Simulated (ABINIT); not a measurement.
Entries from a set of simulations; values are calculated unless marked as measured. Some values are withheld and marked by numbers in brackets.

```cif
data_mgh2
_symmetry_space_group_name_H-M 'P-3m1'
_symmetry_Int_Tables_number 164
_cell_length_a 2.9503
_cell_length_b 2.9503
_cell_length_c 4.1919
_cell_angle_alpha 90.000
_cell_angle_beta 90.000
_cell_angle_gamma 120.000
_cell_volume 31.60
loop_
_atom_site_label
_atom_site_type_symbol
_atom_site_symmetry_multiplicity
_atom_site_Wyckoff_symbol
_atom_site_fract_x
_atom_site_fract_y
_atom_site_fract_z
_atom_site_occupancy
Mg1 Mg 1 a 0.00000 0.00000 0.00000 1
H1 H 2 d 0.33333 0.66667 0.22161 1
_calc_subject 'MgH2 (P-3m1): third-order response'
_calc_method 'DFT LDA, scalar-relativistic, plane waves, HGH norm-conserving pseudopotentials'
_calc_program 'ABINIT 10.8.3'
_calc_settings_of_one_run 'cutoff 35 Ha, 6×6×4 k-mesh, nonlocal form Legendre, fixed occupations, q point (0, 0, 0), field response on, Raman on, tolvrs 1.00e-10'
_calc_notes 'The structure was built from a prototype and need not be the compound’s stable phase. The program’s warnings: Pseudopotential file pspxc: 1, not equal TO input ixc: 7 
 and input ival=0 not equal disk file ival=2
. The base run prints -0.69 GPa, mostly the error of a finite basis; the relaxation, with a smoothed and higher cutoff, had brought the cell to rest. These are harmonic frequencies at zero temperature: anharmonic shifts and linewidths and thermal expansion are left out. The HGH files keep few electrons and have no core correction, which is cheap but rough for Mg.'
_calc_space_group_after_relaxation 'P-3m1'
_calc_volume_per_atom '10.5 Å³'
_calc_highest_optical_zone_centre_mode_no_lo_to_term '1097 cm⁻¹'
_calc_lowest_optical_zone_centre_mode '828.3 cm⁻¹'
_calc_highest_mode_moved_by_the_lo_to_term '[1]'
_calc_mean_high_frequency_dielectric_constant '3.91'
_calc_largest_born_charge_in_size_third_of_the_trace '1.69 e'
_calc_mean_static_dielectric_constant '7.43'
_calc_imaginary_optical_modes_at_the_zone_centre_no_q_mesh_in_this_session 'none'
```

**Question.** What are the withheld values?

[1] highest mode moved by the LO-TO term (MgH2): 1208 cm⁻¹. Along the directions run, the highest mode that the macroscopic field moves lies at 1208 cm⁻¹.

Measured cost of this study's runs, whether or not they are used above (ABINIT, LDA, MgH2, 3 atoms, k-mesh 6×6×4), on shared hosts:

| run | cutoff | hardware | runs | wall time |
| --- | --- | --- | --- | --- |
| single point | 35 Ha | 4 MPI ranks of Arm Neoverse V2 | 2 | 1.4 to 2.3 s each |
| relax cell and atoms | 35 Ha | 4 MPI ranks of Arm Neoverse V2 | 2 | 3 to 19 s each |
| relax cell and atoms | 43 Ha | 4 MPI ranks of Arm Neoverse V2 | 1 | 11 s |
| non-self-consistent bands | 35 Ha | 4 MPI ranks of Arm Neoverse V2 | 1 | 1.5 s |
| zone-centre linear response | 35 Ha | 4 MPI ranks of Arm Neoverse V2 | 1 | 16 s |
| zone-centre analysis | 35 Ha | 1 thread of Arm Neoverse V2 | 1 | 0.69 s |

Each time is that of one step. Some steps read the files of earlier runs, which need not all be listed here.

[Host names and launcher messages were left out of these logs when they were recorded.]

[Logs are printed without paths, hosts, clocks, repeated set-up lines and the standing remarks that a program may print on its own settings, such as how far it seeks lower states.]

[Hosts, paths, dates, database ids (printed as entryN), source tags and the programs' standing remarks are cut or masked in the printed files.]
